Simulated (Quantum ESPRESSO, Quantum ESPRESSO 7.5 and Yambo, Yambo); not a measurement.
# Quasiparticle gap of GaS (GaSe-type monolayer) in Yambo

Aim: the G0W0 gap of GaS (GaSe-type monolayer) on PBE, step by step.

Program: Quantum ESPRESSO 7.5 and Yambo 5.3.0. Level of theory: PBE and many-body steps on it, plane waves. Results are calculated unless marked as measured.

## 1. The starting structure

The cell holds 4 atoms: 2 Ga and 2 S. Its edges and angles: a = 3.630 Å, b = 3.630 Å, c = 18.000 Å, α = 90.0°, β = 90.0°, γ = 120.0°. Vacuum lies along c.

The structure was relaxed with PBE. The runs that relaxed it are not among those shown.

## 2. Ground state

This step: Quantum ESPRESSO 7.5; DFT, PBE, plane waves, norm-conserving pseudopotentials.

The ground-state density comes first.

The input, pw.in:

```
&control
  calculation = 'scf'
  prefix = 'x'
  outdir = 'o'
  pseudo_dir = 'pseudo'
/
&system
  ibrav = 0
  nat = 4
  ntyp = 2
  ecutwfc = 104.0
  nbnd = 33
  force_symmorphic = .true.
/
&electrons
  conv_thr = 1e-10
  electron_maxstep = 80
  mixing_beta = 0.5
/
ATOMIC_SPECIES
  Ga 69.723 Ga.upf
  S 32.06 S.upf
CELL_PARAMETERS angstrom
  3.6303569947 -0.0000000002 0.0000000000
  -1.8151784972 3.1439813823 0.0000000000
  0.0000000000 0.0000000000 18.0000000000
ATOMIC_POSITIONS crystal
  Ga 0.3333333333 0.6666666667 0.5687012283
  Ga 0.3333333333 0.6666666667 0.4312987717
  S 0.6666666667 0.3333333333 0.6288345452
  S 0.6666666667 0.3333333333 0.3711654548
K_POINTS automatic
  9 9 1 0 0 0
```

Launch:

```console
OMP_NUM_THREADS=1 mpirun -n 8 pw.x -nk 8 -in pw.in > pw.out
```

What it wrote:

```text
Program PWSCF v.7.5 starts

     This program is part of the open-source Quantum ESPRESSO suite
     for quantum simulation of materials; please cite
         "P. Giannozzi et al., J. Phys.:Condens. Matter 21 395502 (2009);
         "P. Giannozzi et al., J. Phys.:Condens. Matter 29 465901 (2017);
         "P. Giannozzi et al., J. Chem. Phys. 152 154105 (2020);
     in publications or presentations arising from this work. More details at
     Message from routine setup:
     using ibrav=0 with symmetry is DISCOURAGED, use correct ibrav instead

     G-vector sticks info

     bravais-lattice index     =            0
     lattice parameter (alat)  =       6.8604  a.u.
     unit-cell volume          =    1386.4315 (a.u.)^3
     number of atoms/cell      =            4
     number of atomic types    =            2
     number of electrons       =        54.00
     number of Kohn-Sham states=           33
     kinetic-energy cutoff     =     104.0000  Ry
     charge density cutoff     =     416.0000  Ry
     scf convergence threshold =      1.0E-10
     mixing beta               =       0.5000
     number of iterations used =            8  plain     mixing
     Exchange-correlation= PBE
                           (   1   4   3   4   0   0   0)

     celldm(1)=   6.860380  celldm(2)=   0.000000  celldm(3)=   0.000000
     celldm(4)=   0.000000  celldm(5)=   0.000000  celldm(6)=   0.000000

     crystal axes: (cart. coord. in units of alat)
               a(1) = (   1.000000  -0.000000   0.000000 )
               a(2) = (  -0.500000   0.866025   0.000000 )
               a(3) = (   0.000000   0.000000   4.958190 )

     reciprocal axes: (cart. coord. in units 2 pi/alat)
               b(1) = (  1.000000  0.577350 -0.000000 )
               b(2) = (  0.000000  1.154701 -0.000000 )
               b(3) = ( -0.000000 -0.000000  0.201686 )
     Pseudo is Norm-conserving + core correction, Zval = 21.0
     Generated using ONCVPSP code by D. R. Hamann
     Using radial grid of 1902 points,  6 beta functions with:
     Pseudo is Norm-conserving + core correction, Zval =  6.0
     Generated using ONCVPSP code by D. R. Hamann
     Using radial grid of 1146 points,  6 beta functions with:
     Ga               21.00    69.72300     Ga( 1.00)
     S                 6.00    32.06000     S ( 1.00)

     12 Sym. Ops. (no inversion) found

   Cartesian axes

     site n.     atom                  positions (alat units)
         1        Ga     tau(   1) = (  -0.0000000   0.5773503   2.8197288  )
         2        Ga     tau(   2) = (  -0.0000000   0.5773503   2.1384613  )
         3        S      tau(   3) = (   0.5000000   0.2886751   3.1178812  )
         4        S      tau(   4) = (   0.5000000   0.2886751   1.8403089  )

     number of k points=    12
                       cart. coord. in units 2pi/alat
        k(    1) = (   0.0000000   0.0000000   0.0000000), wk =   0.0246914
        k(    2) = (   0.0000000   0.1283001   0.0000000), wk =   0.1481481
        k(    3) = (   0.0000000   0.2566001   0.0000000), wk =   0.1481481
        k(    4) = (   0.0000000   0.3849002   0.0000000), wk =   0.1481481
        k(    5) = (   0.0000000   0.5132002   0.0000000), wk =   0.1481481
        k(    6) = (   0.1111111   0.1924501   0.0000000), wk =   0.1481481
        k(    7) = (   0.1111111   0.3207501   0.0000000), wk =   0.2962963
        k(    8) = (   0.1111111   0.4490502   0.0000000), wk =   0.2962963
        k(    9) = (   0.1111111   0.5773503   0.0000000), wk =   0.1481481
        k(   10) = (   0.2222222   0.3849002   0.0000000), wk =   0.1481481
        k(   11) = (   0.2222222   0.5132002   0.0000000), wk =   0.2962963
        k(   12) = (   0.3333333   0.5773503   0.0000000), wk =   0.0493827

     Dense  grid:   198413 G-vectors     FFT dimensions: (  45,  45, 225)

     Initial potential from superposition of free atoms

     starting charge      53.9946, renormalised to      54.0000
     Starting wfcs are   34 randomized atomic wfcs

     per-process dynamical memory:   147.7 Mb

     Self-consistent Calculation

     iteration #  1     ecut=   104.00 Ry     beta= 0.50

     Threshold (ethr) on eigenvalues was too large:
     Diagonalizing with lowered threshold

     total energy              =   -1037.61864219 Ry
     estimated scf accuracy    <       0.14582092 Ry

     iteration #  2     ecut=   104.00 Ry     beta= 0.50

     total energy              =   -1037.63605066 Ry
     estimated scf accuracy    <       0.06620374 Ry

     iteration #  3     ecut=   104.00 Ry     beta= 0.50

     total energy              =   -1037.65098413 Ry
     estimated scf accuracy    <       0.01509859 Ry

     iteration #  4     ecut=   104.00 Ry     beta= 0.50

     total energy              =   -1037.65292080 Ry
     estimated scf accuracy    <       0.00085875 Ry

     iteration #  5     ecut=   104.00 Ry     beta= 0.50

     total energy              =   -1037.65295632 Ry
     estimated scf accuracy    <       0.00007396 Ry

     iteration #  6     ecut=   104.00 Ry     beta= 0.50

     total energy              =   -1037.65297233 Ry
     estimated scf accuracy    <       0.00000169 Ry

     iteration #  7     ecut=   104.00 Ry     beta= 0.50

     total energy              =   -1037.65297272 Ry
     estimated scf accuracy    <       0.00000019 Ry

     iteration #  8     ecut=   104.00 Ry     beta= 0.50

     total energy              =   -1037.65297278 Ry
     estimated scf accuracy    <       0.00000005 Ry

     iteration #  9     ecut=   104.00 Ry     beta= 0.50

     total energy              =   -1037.65297279 Ry
     estimated scf accuracy    <          6.4E-10 Ry

     iteration # 10     ecut=   104.00 Ry     beta= 0.50

     total energy              =   -1037.65297279 Ry
     estimated scf accuracy    <          1.2E-10 Ry

     iteration # 11     ecut=   104.00 Ry     beta= 0.50

     End of self-consistent calculation

          k = 0.0000 0.0000 0.0000 ( 24843 PWs)   bands (ev):

  -143.7595-143.7585 -94.5000 -94.5000 -94.4989 -94.4989 -94.4551 -94.4421
   -15.0582 -14.9363 -14.9363 -14.8850 -14.8850 -14.8609 -14.8609 -14.7815
   -14.7185 -14.7185 -14.0472 -13.7653  -6.7098  -4.0372  -1.7049  -1.7049
    -1.6094  -1.6094  -0.8834   1.5810   2.6790   4.4692   4.4692   5.6768
     5.6771

          k = 0.0000 0.1283 0.0000 ( 24791 PWs)   bands (ev):

  -143.7595-143.7585 -94.5000 -94.5000 -94.4989 -94.4989 -94.4550 -94.4421
   -15.0662 -14.9637 -14.9416 -14.9325 -14.8781 -14.8642 -14.8580 -14.7650
   -14.7193 -14.6970 -13.8899 -13.6290  -6.6317  -4.0539  -2.4897  -2.3403
    -1.8892  -1.7731  -0.7930   2.1941   3.1961   4.0407   4.6898   5.0718
     5.0806

          k = 0.0000 0.2566 0.0000 ( 24773 PWs)   bands (ev):

  -143.7595-143.7585 -94.5000 -94.5000 -94.4990 -94.4989 -94.4550 -94.4420
   -15.1046 -15.0231 -14.9901 -14.9256 -14.8723 -14.8604 -14.8478 -14.7643
   -14.7214 -14.6549 -13.4812 -13.2607  -6.5280  -4.5885  -3.6943  -3.0344
    -2.2975  -2.1412  -0.8351   2.5698   2.6347   4.6425   4.7914   5.0406
     5.5992

          k = 0.0000 0.3849 0.0000 ( 24841 PWs)   bands (ev):

     [... further k-points ...]

     highest occupied, lowest unoccupied level (ev):    -0.7863    1.5810

!    total energy              =   -1037.65297279 Ry
     estimated scf accuracy    <          7.1E-12 Ry

     The total energy is the sum of the following terms:
     one-electron contribution =   -3332.08265343 Ry
     hartree contribution      =    1652.34713589 Ry
     xc contribution           =    -116.06353684 Ry
     ewald contribution        =     758.14608159 Ry

     convergence has been achieved in  11 iterations

     XML data file, charge density, pseudopotentials, collected wavefunctions

=------------------------------------------------------------------------------=
   JOB DONE.
=------------------------------------------------------------------------------=
```

Elapsed: 73 s, on 8 MPI ranks of AMD EPYC 7R43, shared host; peak memory 1.8 GiB; 9.6 min of CPU time.

Numbers from this step:

```
total energy               : -14117.9879 eV
gap                        : 2.367 eV
k of the valence top       : 0.1111, 0.1111, 0
k of the conduction bottom : 0, 0, 0
least direct gap           : 2.464 eV
```

The gap is indirect, with the least direct gap 0.10 eV higher.

## 3. Empty states on the mesh, 6×6×1 mesh, 85 bands

The sums over transitions need many empty states on a uniform mesh; this step solves for them.

pw.in: that of step 2 with these lines changed.

```diff
@@ -1,3 +1,3 @@
 &control
-  calculation = 'scf'
+  calculation = 'nscf'
   prefix = 'x'
@@ -11,3 +11,3 @@
   ecutwfc = 104.0
-  nbnd = 33
+  nbnd = 85
   force_symmorphic = .true.
@@ -15,5 +15,6 @@
 &electrons
-  conv_thr = 1e-10
+  conv_thr = 1e-9
   electron_maxstep = 80
-  mixing_beta = 0.5
+  diago_full_acc = .true.
+  diago_thr_init = 5e-6
 /
@@ -32,2 +33,2 @@
 K_POINTS automatic
-  9 9 1 0 0 0
+  6 6 1 0 0 0
```

Launch:

```console
OMP_NUM_THREADS=1 mpirun -n 8 pw.x -nk 4 -in pw.in > pw.out
```

What it wrote:

```text
[banner, memory and clock lines left out]
Program PWSCF v.7.5 starts

     Atomic positions and unit cell read from directory:
     o/x.save/

     Message from routine setup:
     using ibrav=0 with symmetry is DISCOURAGED, use correct ibrav instead

     bravais-lattice index     =            0
     lattice parameter (alat)  =       6.8604  a.u.
     unit-cell volume          =    1386.4315 (a.u.)^3
     number of atoms/cell      =            4
     number of atomic types    =            2
     number of electrons       =        54.00
     number of Kohn-Sham states=           85
     kinetic-energy cutoff     =     104.0000  Ry
     charge density cutoff     =     416.0000  Ry
     Exchange-correlation= PBE
                           (   1   4   3   4   0   0   0)

     celldm(1)=   6.860380  celldm(2)=   0.000000  celldm(3)=   0.000000
     celldm(4)=   0.000000  celldm(5)=   0.000000  celldm(6)=   0.000000

     crystal axes: (cart. coord. in units of alat)
               a(1) = (   1.000000  -0.000000   0.000000 )
               a(2) = (  -0.500000   0.866025   0.000000 )
               a(3) = (   0.000000   0.000000   4.958190 )

     reciprocal axes: (cart. coord. in units 2 pi/alat)
               b(1) = (  1.000000  0.577350 -0.000000 )
               b(2) = (  0.000000  1.154701 -0.000000 )
               b(3) = ( -0.000000 -0.000000  0.201686 )
     Pseudo is Norm-conserving + core correction, Zval = 21.0
     Generated using ONCVPSP code by D. R. Hamann
     Using radial grid of 1902 points,  6 beta functions with:
     Pseudo is Norm-conserving + core correction, Zval =  6.0
     Generated using ONCVPSP code by D. R. Hamann
     Using radial grid of 1146 points,  6 beta functions with:
     Ga               21.00    69.72300     Ga( 1.00)
     S                 6.00    32.06000     S ( 1.00)

     12 Sym. Ops. (no inversion) found

   Cartesian axes

     site n.     atom                  positions (alat units)
         1        Ga     tau(   1) = (  -0.0000000   0.5773503   2.8197288  )
         2        Ga     tau(   2) = (  -0.0000000   0.5773503   2.1384613  )
         3        S      tau(   3) = (   0.5000000   0.2886751   3.1178812  )
         4        S      tau(   4) = (   0.5000000   0.2886751   1.8403089  )

     number of k points=     7
                       cart. coord. in units 2pi/alat
        k(    1) = (   0.0000000   0.0000000   0.0000000), wk =   0.0555556
        k(    2) = (   0.0000000   0.1924501   0.0000000), wk =   0.3333333
        k(    3) = (   0.0000000   0.3849002   0.0000000), wk =   0.3333333
        k(    4) = (  -0.0000000  -0.5773503   0.0000000), wk =   0.1666667
        k(    5) = (   0.1666667   0.2886751   0.0000000), wk =   0.3333333
        k(    6) = (   0.1666667   0.4811252   0.0000000), wk =   0.6666667
        k(    7) = (   0.3333333   0.5773503   0.0000000), wk =   0.1111111

     Dense  grid:   198413 G-vectors     FFT dimensions: (  45,  45, 225)

     The potential is recalculated from file :
     o/x.save/charge-density

     Starting wfcs are   34 randomized atomic wfcs +   51 random wfcs

     Band Structure Calculation

     End of band structure calculation

          k = 0.0000 0.0000 0.0000 ( 24843 PWs)   bands (ev):

  -143.7595-143.7585 -94.5000 -94.5000 -94.4989 -94.4989 -94.4551 -94.4421
   -15.0582 -14.9362 -14.9362 -14.8850 -14.8850 -14.8609 -14.8609 -14.7815
   -14.7185 -14.7185 -14.0471 -13.7653  -6.7098  -4.0372  -1.7049  -1.7049
    -1.6093  -1.6093  -0.8834   1.5810   2.6790   4.4692   4.4692   4.8822
[...]
22.3846  22.7946  22.7946  22.8677  22.8677

          k = 0.0000 0.1925 0.0000 ( 24781 PWs)   bands (ev):

  -143.7595-143.7585 -94.5000 -94.5000 -94.4990 -94.4989 -94.4550 -94.4420
[...]
23.2307  23.3809  23.7980  23.9542  24.2398

          k = 0.0000 0.3849 0.0000 ( 24841 PWs)   bands (ev):

  -143.7595-143.7585 -94.5001 -94.5000 -94.4991 -94.4990 -94.4550 -94.4420
[...]
18.5044  18.5357  18.6326  19.0480  19.6555  19.7635  19.8240  20.0227
    20.5900  21.1117  21.2889  21.6647  22.1004  22.5181  22.7016  22.8354
    23.0454  23.9303  24.2013  24.4584  25.0182

          k =-0.0000-0.5774 0.0000 ( 24796 PWs)   bands (ev):

     [... further k-points ...]

     highest occupied, lowest unoccupied level (ev):    -0.7830    1.5810

     XML data file, pseudopotentials, collected wavefunctions
```

Elapsed: 32 s, on 8 MPI ranks; peak memory 1.4 GiB.

Numbers from this step:

| Quantity | Value |
| --- | --- |
| gap | 2.364 eV |
| k of the valence top | 0, 0.1667, 0 |
| k of the conduction bottom | 0, 0, 0 |
| least direct gap | 2.464 eV |
| k points computed | 7 |
| lowest point of the top converged band, above the valence top | 23.65 eV |

On this mesh the gap is 2.364 eV.

## 4. Conversion and set-up

This step: Yambo 5.3.0; conversion and set-up on PBE, plane waves, norm-conserving pseudopotentials.

The states are converted to the many-body program's format and the q mesh is built.

Launch:

```console
(cd o/x.save; p2y > p2y.log; mv SAVE ../..); yambo > setup.log
```

What it wrote:

```text
 Yambo, version 5.3.0

 [02] CORE Variables Setup
 =========================

  [02.01] Unit cells
  ==================

  Cell kind             :  HCP
  Atoms in the cell     :  Ga  S
  number of Ga atoms    :  2
  number of S  atoms    :  2

  List of atomic masses
  Mass of Ga    :  69.72300
  Mass of S     :  32.06000

  List of atomic coordinates    : [cc]
  Ga1       : -0.15405E-09   3.9608       19.344      order 1
  Ga2       : -0.15405E-09   3.9608       14.671      order 2
  S1       :   3.43019   1.98042  21.38985  order 3
  S2       :   3.43019   1.98042  12.62522  order 4

  Alat factors          :   6.86038   5.94126  34.01507 [a.u.]
  Direct lattice volume :   1386.43    [a.u.]
  Direct lattice vectors:  A[ 1 ]  A[ 2 ]  A[ 3 ]
   A[ 1 ]:   1.0000     -0.63614E-10   0.0000      [iru]
    6.8604     -0.37795E-09   0.0000      [cc]
   A[ 2 ]: -0.500000  1.000000  0.000000  [iru]
  -3.430190  5.941264  0.000000  [cc]
   A[ 3 ]:  0.000000  0.000000  1.000000  [iru]
    0.00000   0.00000  34.01507  [cc]

  Recip. lattice volume :  0.178913 [a.u.]
  Recip. lattice vectors:  B[ 1 ]  B[ 2 ]  B[ 3 ]
   B[ 1 ]:  1.000000  0.500000  0.000000  [iku]
   0.915865  0.528775 -0.000000  [cc]
   B[ 2 ]:  0.63614E-10   1.0000       0.0000      [iku]
   0.58262E-10   1.0576      -0.0000      [cc]
   B[ 3 ]:  0.000000  0.000000  1.000000  [iku]
  -0.000000 -0.000000  0.184718  [cc]

  [02.02] Symmetries
  ==================

  Inversion symmetry    : yes
  Spatial inversion     : no
  Inversion index       :  13
  K-space Time-reversal : yes
  Magnetic symmetries   : no
  Time-reversal derived K-space symmetries:  13  24
  Group table correct   : yes
  Symmetries units      :  [cc]

   [S  1]:   1.0000      0.20495E-26   0.0000      0.13466E-15   1.0000       0.0000       0.0000       0.0000       1.0000
   [S  2]:  -1.0000      0.11018E-09   0.0000      0.95420E-10   1.0000       0.0000       0.0000       0.0000      -1.0000
   [S  3]: -0.500000  0.866025  0.000000 -0.866025 -0.500000  0.000000  0.000000  0.000000  1.000000
[...]
[S  9]: -0.500000 -0.866025  0.000000  0.866025 -0.500000  0.000000  0.000000  0.000000 -1.000000
   [S 10]: -0.500000  0.866025  0.000000 -0.866025 -0.500000  0.000000  0.000000  0.000000 -1.000000
     [... 12 further rows ...]
   [S*23]: -0.500000 -0.866025 -0.000000 -0.866025  0.500000 -0.000000 -0.000000 -0.000000 -1.000000
   [S*24]: -0.500000  0.866025 -0.000000  0.866025  0.500000 -0.000000 -0.000000 -0.000000 -1.000000

  [02.03] Reciprocal space
  ========================

  nG shells         :   8727
  nG charge         :  198413
  nG WFs            :  29209
  nC WFs            :  24867
  G-vecs. in first 80 shells:  [ Number ]
    1   3   5   7   9  11  17  29  31
    43   55   67   69   81   83   95   97  109
   121  127  139  141  153  165  177  189  191
[...]
K/Q-points units:
  rlu = crystal or reduced units; cc = cartesian coordinates; iku = interal k-units

  K [1]          [rlu]:  0.000000  0.000000  0.000000
         WF components:  24843
  K [2]          [rlu]: -0.88386E-26  0.16667       0.0000
         WF components:  24781
  K [3]          [rlu]: -0.47525E-26  0.33333       0.0000
         WF components:  24841
  K [4]          [rlu]:  0.53513E-26 -0.50000       0.0000
         WF components:  24796
  K [5]          [rlu]:  0.166667  0.166667  0.000000
         WF components:  24825
  K [6]          [rlu]:  0.166667  0.333333  0.000000
         WF components:  24857
  K [7]          [rlu]:  0.333333  0.333333  0.000000
         WF components:  24867

  [02.05] Energies & Occupations
  ==============================

  [X] === General ===
  [X] Electronic Temperature                        :  0.000000  0.000000 [eV K]
  [X] Bosonic    Temperature                        :  0.000000  0.000000 [eV K]
  [X] Finite Temperature mode                       : no
  [X] El. density                                   :  0.26284E+24 [cm-3]
  [X] Fermi Level                                   : -0.782991 [eV]

  [X] === Gaps and Widths ===
  [X] Conduction Band Min                           :  2.364001 [eV]
  [X] Valence Band Max                              :  0.000000 [eV]
  [X] Filled Bands                                  :  27
  [X] Empty Bands                                   :   28   85
  [X] Direct Gap                                    :  2.464393 [eV]
  [X] Direct Gap localized at k                     :  1
  [X] Indirect Gap                                  :  2.364001 [eV]
  [X] Indirect Gap between kpts                     :  2  1
  [X] Last valence band width                       :  1.344801 [eV]
  [X] 1st conduction band width                     :  1.324938 [eV]

  E @ K [1]:  [eV]
  -142.9765 -142.9755  -93.7170  -93.7170  -93.7159  -93.7159  -93.6721  -93.6591
[...]
occ @ K [1]
[...]
E @ K [2]:  [eV]
[...]
occ @ K [2]
[...]
E @ K [3]:  [eV]
[...]
occ @ K [3]
[...]
E @ K [4]:  [eV]
[...]
occ @ K [4]
[...]
E @ K [5]:  [eV]
[...]
occ @ K [5]
[...]
E @ K [6]:  [eV]
[...]
occ @ K [6]
[...]
E @ K [7]:  [eV]
[...]
occ @ K [7]
[...]
0.000000  0.000000  0.000000  0.000000  0.000000  0.000000  0.000000  0.000000
   0.000000  0.000000  0.000000  0.000000  0.000000  0.000000  0.000000  0.000000

 [03] Transferred momenta grid and indexing
 ==========================================

 IBZ Q-points                                      :   7
 BZ  Q-points                                      :   36

 K/Q-points units:
 rlu = crystal or reduced units; cc = cartesian coordinates; iku = interal k-units

 Q [1]          [rlu]:  0.000000  0.000000  0.000000
 Q [2]          [rlu]:  0.25915E-16  0.16667       0.0000
 Q [3]          [rlu]:  0.51831E-16  0.33333       0.0000
 Q [4]          [rlu]: -0.77746E-16 -0.50000       0.0000
 Q [5]          [rlu]:  0.166667  0.166667  0.000000
 Q [6]          [rlu]:  0.166667  0.333333  0.000000
 Q [7]          [rlu]:  0.333333  0.333333  0.000000

  [03.01] X indexes
  =================

   [03.01.01] Sigma indexes
   ========================

 [06] Game Over & Game summary
```

(Continued in part 2 of 2.)

[Paths, hosts, dates, memory and timing lines, banners, echoed tables and standing remarks are left out of the program output.]

[Logs are printed without paths, hosts, clocks, repeated set-up lines and the standing remarks that a program may print on its own settings, such as how far it seeks lower states.]

[Runs of the session that timed out or met a known fault of the program may be left out.]

[Hosts, paths, dates, database ids (printed as entryN), source tags and the programs' standing remarks are cut or masked in the printed files.]
